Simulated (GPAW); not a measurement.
**A carbon nanotube (3, 3); one C replaced by Si: transmission at several levels**

The cell holds 144 atoms: 143 C and 1 Si. Cell: a = 12.068 Å, b = 12.068 Å, c = 29.514 Å, α = 90.0°, β = 90.0°, γ = 90.0°. Regions: left lead, 60 atoms (60 C); channel, 24 atoms (23 C and 1 Si); right lead, 60 atoms (60 C). Vacuum lies along a and b. The structure is stacked along c, and the current runs across the ab planes.

| Quantity | Value |
| --- | --- |
| method | GPAW LCAO, PAW setups; Landauer transmission from Green's functions with principal layers (ASE), zero bias (and 1 further level or step) |
| program | GPAW 26.7.0 |
| settings of one run | szp(dzp) basis, PBE, grid spacing 0.2 Å, smearing width 0.1 eV, energies (-3, 3, 0.075) eV, broadening 0.0001 eV, 1×1×3 SCF mesh, 15 k-points along the leads, period 7.37854 Å, temperature 500 K, bias (0.1, 0.2, 0.5, 1, 1.5, 2) V, repeats 2 |
| cost | 4 runs, 41 min in all on 1 thread of Intel Xeon 6975P-C (Granite Rapids), shared host (the runs of this entry) |
| notes | The geometry was built from estimated bond lengths and not relaxed, so the numbers describe this model structure. The currents use the zero-bias T(E) throughout, which holds only while the bias is small against the distance to the nearest feature. |
| conductance | 1.92 G₀ |
| transmission at the Fermi level, mean of the spins | 1.92 |
| thermopower | about 0 (under 1.5 μV/K) |

In the szp basis the junction conducts 1.92 G₀ at 500 K, with T = 1.92 a spin at the Fermi level; the sz basis reaches that conductance within 10 %. At the Fermi level two eigenchannels carry the current (0.99 and 0.93).

[Hosts, paths, dates, database ids (printed as entryN), source tags and the programs' standing remarks are cut or masked in the printed files.]
